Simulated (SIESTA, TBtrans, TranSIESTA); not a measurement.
# Transport through K chain with one bond drawn out by 0.3 Å, first of a series, part 3 of 5

How does the conductance change along a series of junctions, the first being K chain with one bond drawn out by 0.3 Å? The current runs along the third cell vector; the first and last atoms are layers of the leads.

SIESTA 5.4.2, TranSIESTA 5.4.2 and TBtrans 5.4.2; LDA, numerical atomic orbitals (DZP), PseudoDojo norm-conserving files converted to PSML; Green functions with half-infinite leads (the session's first sound run).

So far, transmission at the Fermi level: step 4 (T(E) at 0 V, case stretch 0.3 Å) 0.993. Also open channels of the lead: step 4 1.000.

## 6. Transmission and current under bias, case stretch 0.3 Å

This step: LDA, numerical atomic orbitals (DZP), PseudoDojo norm-conserving files converted to PSML; open system by non-equilibrium Green functions (TBtrans 5.4.2).

The transmission is formed anew from the Hamiltonian under bias, and the current is its integral weighted by the difference of the leads' Fermi functions.

File TBT.fdf:

```
TS.Voltage 0.5 eV
%block TBT.k
  1 0 0 0.0
  0 1 0 0.0
  0 0 1 0.0
%endblock TBT.k
%block TBT.Contour.line
  from -2.0125 eV to 2.0125 eV
  delta 0.025 eV
  method mid-rule
%endblock TBT.Contour.line
TBT.T.Bulk true
TBT.DOS.Gf true
TBT.T.Eig 3
TBT.Elecs.Eta 0.0001 eV
TBT.DOS.A true
TBT.Current.Orb true
%include DEV.fdf
```

Command:

```bash
> OMP_NUM_THREADS=1 mpirun -n 4 tbtrans TBT.fdf > s0.tbt0.5.out
```

The program printed:

```text
[set-up: chosen lines alone; mixer, timer, moment and ruler lines and repeats of a warning are left out throughout]
                           *  WELCOME TO TBtrans  *
reinit: Reading from file TBT.fdf
reinit: System Label: DEV
tbt: Number of transport k-points = 1
tbt: Electronic temperature (reference)             =  300.0000 K
tbt: Voltage                                        =    0.5000 Volts
tbt:           >> Electrodes <<
tbt: >> Left
tbt:   Chemical shift                               =    0.250000 eV
tbt:   Electronic temperature                       =  300.000000 K
tbt:   Electrode self-energy imaginary Eta          =  0.1000E-03 eV
tbt: >> Right
tbt:   Chemical shift                               =   -0.250000 eV
tbt:   Electronic temperature                       =  300.000000 K
tbt:   Electrode self-energy imaginary Eta          =  0.1000E-03 eV
ts:              >> TBtrans contour <<
 Left principal cell is perfect!
 Right principal cell is perfect!
Region (4): [A]-device
  [ 3 -- 6 ]
  [ 1 -- 2 ]
  [ 3 -- 4 ]
  [ 7 -- 8 ]
  [ 5 -- 6 ]
Region (3): [TRI] device region
tbt: [memory] sum of electrode and sparse: 158.227 kB
tbt: Estimated file size of DEV.TBT.nc: 1.073 MB
[...]
Currents (ensure entire Fermi function window):
Left -> Right, V [V] / I [A]: 0.500000     V / 0.189302E-04 A
Left -> Right, V [V] / P [W]: 0.500000     V / -.468289E-05 W
```

It took 0.63 s on 4 MPI ranks of Arm Neoverse V2, shared host; peak memory 0.19 GiB.

This step gave:

- transmission at the Fermi level: 0.9781
- current: 3.79e-5 A, both spins

One spin; bias 0.5 V; set to 0 where a lead has no channel. Table of transmission by energy, zero at the mean Fermi level:

```
energy (eV)  transmission
     -2.000             0
     -1.900             0
     -1.800             0
     -1.700             0
     -1.600             0
     -1.500             0
     -1.400             0
     -1.300             0
     -1.200             0
     -1.100             0
     -1.000             0
     -0.900             0
     -0.800             0
     -0.700             0
     -0.600             0
     -0.500             0
     -0.400         0.389
     -0.300         0.926
     -0.200         0.959
     -0.100         0.966
      0.000         0.978
      0.100         0.991
      0.200         0.998
      0.275         1.000
      0.300         0.999
      0.400         0.997
      0.500         0.995
      0.600         0.994
      0.700         0.994
      0.800         0.995
      0.900         0.995
      1.000         0.995
      1.100         0.995
      1.200         0.995
      1.300         0.986
      1.400         0.666
      1.500       0.00108
      1.600        6.3e-4
      1.700       0.00126
      1.800         0.380
      1.900          1.74
      2.000          1.83
```

The current is 37.9 μA for both spins, so I/V is 0.977 G0. TBtrans prints one spin, half of that. By hand: Landauer's sum over the window from -0.25 to 0.25 eV: T at five even points is 0.952, 0.964, 0.978, 0.993, 0.999, Simpson's rule gives a mean of 0.978, and I ≈ 77.48 µS × 0.978 × 0.5 V = 37.9 μA, with sharp Fermi edges.

## 7. The junction at zero bias, case stretch 0.7 Å

This step: LDA, numerical atomic orbitals (DZP), PseudoDojo norm-conserving files converted to PSML; open system by non-equilibrium Green functions (TranSIESTA 5.4.2).

Changed here: stretch 0.7 Å.

File DEV.fdf:

```
SystemLabel DEV
NumberOfAtoms 8
NumberOfSpecies 1
%block ChemicalSpeciesLabel
  1 19 K
%endblock ChemicalSpeciesLabel
LatticeConstant 1.0 Ang
%block LatticeVectors
  9.000000 0.000000 0.000000
  0.000000 9.000000 0.000000
  0.000000 0.000000 33.500000
%endblock LatticeVectors
AtomicCoordinatesFormat Ang
%block AtomicCoordinatesAndAtomicSpecies
  4.500000 4.500000 2.050000 1
  4.500000 4.500000 6.150000 1
  4.500000 4.500000 10.250000 1
  4.500000 4.500000 14.350000 1
  4.500000 4.500000 19.150000 1
  4.500000 4.500000 23.250000 1
  4.500000 4.500000 27.350000 1
  4.500000 4.500000 31.450000 1
%endblock AtomicCoordinatesAndAtomicSpecies
XC.Functional LDA
XC.Authors PW92
PAO.BasisSize DZP
PAO.EnergyShift 0.01 Ry
PAO.SplitNorm 0.15
Mesh.Cutoff 300 Ry
ElectronicTemperature 300 K
Spin non-polarized
MaxSCFIterations 200
SCF.MustConverge true
SCF.DM.Tolerance 0.002
SCF.H.Tolerance 0.03 eV
TS.SCF.DM.Tolerance 0.0001
TS.SCF.H.Tolerance 2.205e-04 Ry
SCF.Mixer.Method Pulay
SCF.Mixer.Weight 0.1
SCF.Mixer.History 10
WriteMullikenPop 1
%block kgrid.MonkhorstPack
  1 0 0 0.0
  0 1 0 0.0
  0 0 5 0.0
%endblock kgrid.MonkhorstPack
%block TS.Elecs
  Left
  Right
%endblock TS.Elecs
%block TS.Elec.Left
  HS ELEC.TSHS
  DM-init bulk
  chemical-potential Left
  semi-inf-direction -A3
  electrode-position 1
  bulk true
  Eta 0.0001 eV
  Out-of-core true
  tbt.Out-of-core false
%endblock TS.Elec.Left
%block TS.Elec.Right
  HS ELEC.TSHS
  DM-init bulk
  chemical-potential Right
  semi-inf-direction +A3
  electrode-position end -1
  bulk true
  Eta 0.0001 eV
  Out-of-core true
  tbt.Out-of-core false
%endblock TS.Elec.Right
%block TS.ChemPots
  Left
  Right
%endblock TS.ChemPots
%block TS.ChemPot.Left
  mu V/2
  contour.eq
    begin
      C-Left
      T-Left
    end
%endblock TS.ChemPot.Left
%block TS.Contour.C-Left
  part circle
  from -60.0 eV + V/2 to -10 kT + V/2
  points 40
  method g-legendre
%endblock TS.Contour.C-Left
%block TS.Contour.T-Left
  part tail
  from prev to inf
  points 10
  method g-fermi
%endblock TS.Contour.T-Left
%block TS.ChemPot.Right
  mu -V/2
  contour.eq
    begin
      C-Right
      T-Right
    end
%endblock TS.ChemPot.Right
%block TS.Contour.C-Right
  part circle
  from -60.0 eV - V/2 to -10 kT - V/2
  points 40
  method g-legendre
%endblock TS.Contour.C-Right
%block TS.Contour.T-Right
  part tail
  from prev to inf
  points 10
  method g-fermi
%endblock TS.Contour.T-Right
TS.Elecs.Neglect.Principal true
TS.Contours.Eq.Pole 2.5 eV
%block TS.Contours.nEq
  neq
%endblock TS.Contours.nEq
%block TS.Contour.nEq.neq
  part line
  from -|V|/2 - 5 kT to |V|/2 + 5 kT
  delta 0.02 eV
  method mid-rule
%endblock TS.Contour.nEq.neq
SaveElectrostaticPotential true
DM.UseSaveDM true
SolutionMethod transiesta
TS.Voltage 0 eV
TS.SCF.dQ.Converge false
TS.Contours.nEq.Eta 0.005 eV
```

Command:

```bash
> OMP_NUM_THREADS=1 mpirun -n 4 siesta DEV.fdf > s1.scf0.out
```

The program printed:

```text
[...]
initatomlists: Number of atoms, orbitals, and projectors:      8    72   144
siesta: k-grid: Number of k-points = 3
ts: Voltage                                         =    0.0000 Volts
Attempting to read DM, EDM from TSDE file... Failed...
Attempting to read DM from file... Failed...
InitMesh: MESH = 96 x 96 x 360 = 3317760
[...]
iscf     Eharris(eV)        E_KS(eV)     FreeEng(eV)     dDmax    Ef(eV) dHmax(eV)
[...]
ts-scf:    6    -8082.267432    -8082.266387    -8082.266387  0.000552 -2.446078  0.004115
[...]
ts-q:    35.751    17.735     0.257    17.735     0.257  0.317E-04
ts-scf:    9    -8082.267050    -8082.267082    -8082.267082  0.000003 -2.446078  0.000917
[...]
SCF Convergence by DM+H criterion
max |DM_out - DM_in|         :     0.0000034451
max |H_out - H_in|      (eV) :     0.0009167821
     Q(TS) - Q(dev)          :     0.0000316687
SCF cycle converged after 9 iterations
Total charge                  [Q]  :     72.00003
Excess charge                [dQ]  :  3.16687E-05
siesta:         Total =   -6502.533910
siesta:         Fermi =      -2.446078
dhscf: Vacuum level (max, mean) =   -0.050171   -0.072888 eV
Job completed
```

The job ended after 9 s (4 MPI ranks; peak memory 1.1 GiB).

Numbers from this step:

```yaml
excess_charge_of_the_open_region: 3.17e-5 e
```

The open region is not held to a fixed charge; it ends 3.2e-5 electron over neutrality, which is small.

## 8. Transmission at zero bias, case stretch 0.7 Å

This step: LDA, numerical atomic orbitals (DZP), PseudoDojo norm-conserving files converted to PSML; open system by non-equilibrium Green functions (TBtrans 5.4.2).

Edit TBT.fdf of step 6 so:

```diff
@@ -1,2 +1,2 @@
-TS.Voltage 0.5 eV
+TS.Voltage 0 eV
 %block TBT.k
```

Command:

```bash
> OMP_NUM_THREADS=1 mpirun -n 4 tbtrans TBT.fdf > s1.tbt0.out
```

The program printed:

```text
[set-up: chosen lines alone; mixer, timer, moment and ruler lines and repeats of a warning are left out throughout]
                           *  WELCOME TO TBtrans  *
reinit: Reading from file TBT.fdf
reinit: System Label: DEV
tbt: Number of transport k-points = 1
tbt: Electronic temperature (reference)             =  300.0000 K
tbt: No applied bias
tbt:           >> Electrodes <<
tbt: >> Left
tbt:   Chemical shift                               =    0.000000 eV
tbt:   Electronic temperature                       =  300.000000 K
[...]
tbt:   Chemical shift                               =    0.000000 eV
tbt:   Electronic temperature                       =  300.000000 K
tbt:   Electrode self-energy imaginary Eta          =  0.1000E-03 eV
ts:              >> TBtrans contour <<
 Left principal cell is perfect!
 Right principal cell is perfect!
Region (4): [A]-device
  [ 3 -- 6 ]
  [ 1 -- 2 ]
  [ 3 -- 4 ]
  [ 7 -- 8 ]
  [ 5 -- 6 ]
Region (3): [TRI] device region
tbt: [memory] sum of electrode and sparse: 158.227 kB
tbt: Estimated file size of DEV.TBT.nc: 1.073 MB
[...]
Currents (ensure entire Fermi function window):
Left -> Right, V [V] / I [A]:  0.00000     V /  0.00000     A
Left -> Right, V [V] / P [W]:  0.00000     V /  0.00000     W
```

It took 0.63 s on 4 MPI ranks; peak memory 0.19 GiB.

The conductance is 0.958 G0, 3.5 % under that of the case stretch 0.3 Å. At the Fermi level one eigenchannel carries it, with T = 0.96.

## 9. The open system under bias, case stretch 0.7 Å, bias 0.5 V

This step: LDA, numerical atomic orbitals (DZP), PseudoDojo norm-conserving files converted to PSML; open system by non-equilibrium Green functions (TranSIESTA 5.4.2).

At this level the bias starts from its own zero-bias density: 0.5 V.

Edit DEV.fdf of step 7 so:

```diff
@@ -31,3 +31,3 @@
 Spin non-polarized
-MaxSCFIterations 200
+MaxSCFIterations 120
 SCF.MustConverge true
@@ -36,6 +36,6 @@
 TS.SCF.DM.Tolerance 0.0001
-TS.SCF.H.Tolerance 2.205e-04 Ry
+TS.SCF.H.Tolerance 3.675e-04 Ry
 SCF.Mixer.Method Pulay
 SCF.Mixer.Weight 0.1
-SCF.Mixer.History 10
+SCF.Mixer.History 4
 WriteMullikenPop 1
@@ -130,3 +130,3 @@
 SolutionMethod transiesta
-TS.Voltage 0 eV
+TS.Voltage 0.5 eV
 TS.SCF.dQ.Converge false
```

Command:

```bash
> OMP_NUM_THREADS=1 mpirun -n 4 siesta DEV.fdf > s1.scf0.5.out
```

The program printed:

```text
[...]
initatomlists: Number of atoms, orbitals, and projectors:      8    72   144
siesta: k-grid: Number of k-points = 3
ts: Voltage                                         =    0.5000 Volts
Attempting to read DM, EDM from TSDE file... Succeeded...
InitMesh: MESH = 96 x 96 x 360 = 3317760
[...]
iscf     Eharris(eV)        E_KS(eV)     FreeEng(eV)     dDmax    Ef(eV) dHmax(eV)
[...]
ts-scf:    9    -8082.134342    -8082.136061    -8082.136061  0.000155 -2.446078  0.003687
ts-q:    35.766    17.735     0.227    17.735     0.254 -0.177E-01
[...]
ts-q:    35.766    17.735     0.227    17.735     0.254 -0.179E-01
ts-scf:   12    -8082.131906    -8082.132622    -8082.132622  0.000086 -2.446078  0.000556
[...]
SCF Convergence by DM+H criterion
max |DM_out - DM_in|         :     0.0000855497
max |H_out - H_in|      (eV) :     0.0005562133
     Q(TS) - Q(dev)          :    -0.0178536718
SCF cycle converged after 12 iterations
Total charge                  [Q]  :     71.98215
Excess charge                [dQ]  : -1.78537E-02
siesta:         Total =   -6502.399449
siesta:         Fermi =      -2.446078
dhscf: Vacuum level (max, mean) =    0.185295   -0.086305 eV
Job completed
```

Wall time 7.1 s (4 MPI ranks); peak memory 1.1 GiB.

The open region is not held to a fixed charge; it ends 0.018 electron under neutrality, which is small. Over a third of the bias falls in the electrode layers or within 2 Å of them; a longer scattering region was not tried.

## 10. Transmission and current under bias, case stretch 0.7 Å, bias 0.5 V

This step: LDA, numerical atomic orbitals (DZP), PseudoDojo norm-conserving files converted to PSML; open system by non-equilibrium Green functions (TBtrans 5.4.2).

Edit TBT.fdf of step 8 so:

```diff
@@ -1,2 +1,2 @@
-TS.Voltage 0 eV
+TS.Voltage 0.5 eV
 %block TBT.k
```

Command:

```bash
> OMP_NUM_THREADS=1 mpirun -n 4 tbtrans TBT.fdf > s1.tbt0.5.out
```

The program printed:

```text
[set-up: chosen lines alone; mixer, timer, moment and ruler lines and repeats of a warning are left out throughout]
                           *  WELCOME TO TBtrans  *
reinit: Reading from file TBT.fdf
reinit: System Label: DEV
tbt: Number of transport k-points = 1
tbt: Electronic temperature (reference)             =  300.0000 K
tbt: Voltage                                        =    0.5000 Volts
tbt:           >> Electrodes <<
tbt: >> Left
tbt:   Chemical shift                               =    0.250000 eV
tbt:   Electronic temperature                       =  300.000000 K
[...]
tbt:   Chemical shift                               =   -0.250000 eV
tbt:   Electronic temperature                       =  300.000000 K
tbt:   Electrode self-energy imaginary Eta          =  0.1000E-03 eV
ts:              >> TBtrans contour <<
 Left principal cell is perfect!
 Right principal cell is perfect!
Region (4): [A]-device
  [ 3 -- 6 ]
  [ 1 -- 2 ]
  [ 3 -- 4 ]
  [ 7 -- 8 ]
  [ 5 -- 6 ]
Region (3): [TRI] device region
tbt: [memory] sum of electrode and sparse: 158.227 kB
tbt: Estimated file size of DEV.TBT.nc: 1.073 MB
[...]
Currents (ensure entire Fermi function window):
Left -> Right, V [V] / I [A]: 0.500000     V / 0.181711E-04 A
Left -> Right, V [V] / P [W]: 0.500000     V / -.443549E-05 W
```

Run time: 0.63 s. Hardware: 4 MPI ranks; peak memory 0.2 GiB.

The current is 36.3 μA for both spins, so I/V is 0.938 G0. TBtrans prints one spin, half of that. By hand: Landauer's sum over the window from -0.25 to 0.25 eV: T at five even points is 0.869, 0.910, 0.945, 0.972, 0.982, Simpson's rule gives a mean of 0.939, and I ≈ 77.48 µS × 0.939 × 0.5 V = 36.4 μA, with sharp Fermi edges.

## 11. Transmission at zero bias, case stretch 1.2 Å

Changed here: stretch 1.2 Å. The self-consistent run for this step, of the same form as before, is left out; it ended after 18 cycles with 7.2e-5 electron out of balance.

Edit TBT.fdf of step 10 so:

```diff
@@ -1,2 +1,2 @@
-TS.Voltage 0.5 eV
+TS.Voltage 0 eV
 %block TBT.k
```

Command:

```bash
> OMP_NUM_THREADS=1 mpirun -n 4 tbtrans TBT.fdf > s2.tbt0.out
```

The program printed:

```text
[set-up: chosen lines alone; mixer, timer, moment and ruler lines and repeats of a warning are left out throughout]
                           *  WELCOME TO TBtrans  *
reinit: Reading from file TBT.fdf
reinit: System Label: DEV
tbt: Number of transport k-points = 1
tbt: Electronic temperature (reference)             =  300.0000 K
tbt: No applied bias
tbt:           >> Electrodes <<
tbt: >> Left
tbt:   Chemical shift                               =    0.000000 eV
tbt:   Electronic temperature                       =  300.000000 K
[...]
tbt:   Chemical shift                               =    0.000000 eV
tbt:   Electronic temperature                       =  300.000000 K
tbt:   Electrode self-energy imaginary Eta          =  0.1000E-03 eV
ts:              >> TBtrans contour <<
 Left principal cell is perfect!
 Right principal cell is perfect!
Region (4): [A]-device
  [ 3 -- 6 ]
  [ 1 -- 2 ]
  [ 3 -- 4 ]
  [ 7 -- 8 ]
  [ 5 -- 6 ]
Region (3): [TRI] device region
tbt: [memory] sum of electrode and sparse: 157.211 kB
tbt: Estimated file size of DEV.TBT.nc: 1.061 MB
[...]
Currents (ensure entire Fermi function window):
Left -> Right, V [V] / I [A]:  0.00000     V /  0.00000     A
Left -> Right, V [V] / P [W]:  0.00000     V /  0.00000     W
```

Elapsed: 0.63 s, on 4 MPI ranks; peak memory 0.2 GiB.

The conductance is 0.866 G0, 13 % under that of the case stretch 0.3 Å. At the Fermi level one eigenchannel carries it, with T = 0.87.

## 12. The open system under bias, case stretch 1.2 Å, bias 0.5 V

This step: LDA, numerical atomic orbitals (DZP), PseudoDojo norm-conserving files converted to PSML; open system by non-equilibrium Green functions (TranSIESTA 5.4.2).

At this level the bias starts from its own zero-bias density: 0.5 V.

Edit DEV.fdf of step 9 so:

```diff
@@ -10,3 +10,3 @@
   0.000000 9.000000 0.000000
-  0.000000 0.000000 33.500000
+  0.000000 0.000000 34.000000
 %endblock LatticeVectors
@@ -18,6 +18,6 @@
   4.500000 4.500000 14.350000 1
-  4.500000 4.500000 19.150000 1
-  4.500000 4.500000 23.250000 1
-  4.500000 4.500000 27.350000 1
-  4.500000 4.500000 31.450000 1
+  4.500000 4.500000 19.650000 1
+  4.500000 4.500000 23.750000 1
+  4.500000 4.500000 27.850000 1
+  4.500000 4.500000 31.950000 1
 %endblock AtomicCoordinatesAndAtomicSpecies
```

Command:

```bash
> OMP_NUM_THREADS=1 mpirun -n 4 siesta DEV.fdf > s2.scf0.5.out
```

The program printed:

```text
[...]
initatomlists: Number of atoms, orbitals, and projectors:      8    72   144
siesta: k-grid: Number of k-points = 3
ts: Voltage                                         =    0.5000 Volts
Attempting to read DM, EDM from TSDE file... Succeeded...
InitMesh: MESH = 96 x 96 x 360 = 3317760
[...]
iscf     Eharris(eV)        E_KS(eV)     FreeEng(eV)     dDmax    Ef(eV) dHmax(eV)
[...]
ts-scf:   10    -8082.081237    -8082.081540    -8082.081540  0.000174 -2.437185  0.002306
ts-q:    35.769    17.735     0.233    17.735     0.249 -0.136E-01
[...]
ts-q:    35.769    17.735     0.233    17.735     0.249 -0.137E-01
ts-scf:   13    -8082.079026    -8082.079422    -8082.079422  0.000016 -2.437185  0.000285
[...]
SCF Convergence by DM+H criterion
max |DM_out - DM_in|         :     0.0000157040
max |H_out - H_in|      (eV) :     0.0002850637
     Q(TS) - Q(dev)          :    -0.0137287055
SCF cycle converged after 13 iterations
Total charge                  [Q]  :     71.98627
Excess charge                [dQ]  : -1.37287E-02
siesta:         Total =   -6502.346250
siesta:         Fermi =      -2.437185
dhscf: Vacuum level (max, mean) =    0.185276   -0.090352 eV
Job completed
```

Wall time 7.3 s (4 MPI ranks); peak memory 1.1 GiB.

The open region is not held to a fixed charge; it ends 0.014 electron under neutrality, which is small. Over a third of the bias falls in the electrode layers or within 2 Å of them; a longer scattering region was not tried.

## 13. Transmission and current under bias, case stretch 1.2 Å, bias 0.5 V

This step: LDA, numerical atomic orbitals (DZP), PseudoDojo norm-conserving files converted to PSML; open system by non-equilibrium Green functions (TBtrans 5.4.2).

Edit TBT.fdf of step 11 so:

```diff
@@ -1,2 +1,2 @@
-TS.Voltage 0 eV
+TS.Voltage 0.5 eV
 %block TBT.k
```

Command:

```bash
> OMP_NUM_THREADS=1 mpirun -n 4 tbtrans TBT.fdf > s2.tbt0.5.out
```

The program printed:

```text
[set-up: chosen lines alone; mixer, timer, moment and ruler lines and repeats of a warning are left out throughout]
                           *  WELCOME TO TBtrans  *
reinit: Reading from file TBT.fdf
reinit: System Label: DEV
tbt: Number of transport k-points = 1
tbt: Electronic temperature (reference)             =  300.0000 K
tbt: Voltage                                        =    0.5000 Volts
tbt:           >> Electrodes <<
tbt: >> Left
tbt:   Chemical shift                               =    0.250000 eV
tbt:   Electronic temperature                       =  300.000000 K
[...]
tbt:   Chemical shift                               =   -0.250000 eV
tbt:   Electronic temperature                       =  300.000000 K
tbt:   Electrode self-energy imaginary Eta          =  0.1000E-03 eV
ts:              >> TBtrans contour <<
 Left principal cell is perfect!
 Right principal cell is perfect!
Region (4): [A]-device
  [ 3 -- 6 ]
  [ 1 -- 2 ]
  [ 3 -- 4 ]
  [ 7 -- 8 ]
  [ 5 -- 6 ]
Region (3): [TRI] device region
tbt: [memory] sum of electrode and sparse: 157.211 kB
tbt: Estimated file size of DEV.TBT.nc: 1.061 MB
[...]
Currents (ensure entire Fermi function window):
Left -> Right, V [V] / I [A]: 0.500000     V / 0.160851E-04 A
Left -> Right, V [V] / P [W]: 0.500000     V / -.383504E-05 W
```

Wall time 0.64 s (4 MPI ranks); peak memory 0.2 GiB.

The current is 32.2 μA for both spins, so I/V is 0.830 G0. TBtrans prints one spin, half of that. By hand: Landauer's sum over the window from -0.25 to 0.25 eV: T at five even points is 0.711, 0.779, 0.842, 0.890, 0.910, Simpson's rule gives a mean of 0.832, and I ≈ 77.48 µS × 0.832 × 0.5 V = 32.2 μA, with sharp Fermi edges.

(Part 3 of 5 ends here.)

[Logs are printed without paths, hosts, clocks, repeated set-up lines and the standing remarks that a program may print on its own settings, such as how far it seeks lower states.]

[Hosts, paths, dates, database ids (printed as entryN), source tags and the programs' standing remarks are cut or masked in the printed files.]

[The hand estimate by Mott's formula is printed only where it lies within 25 % of the full integral.]
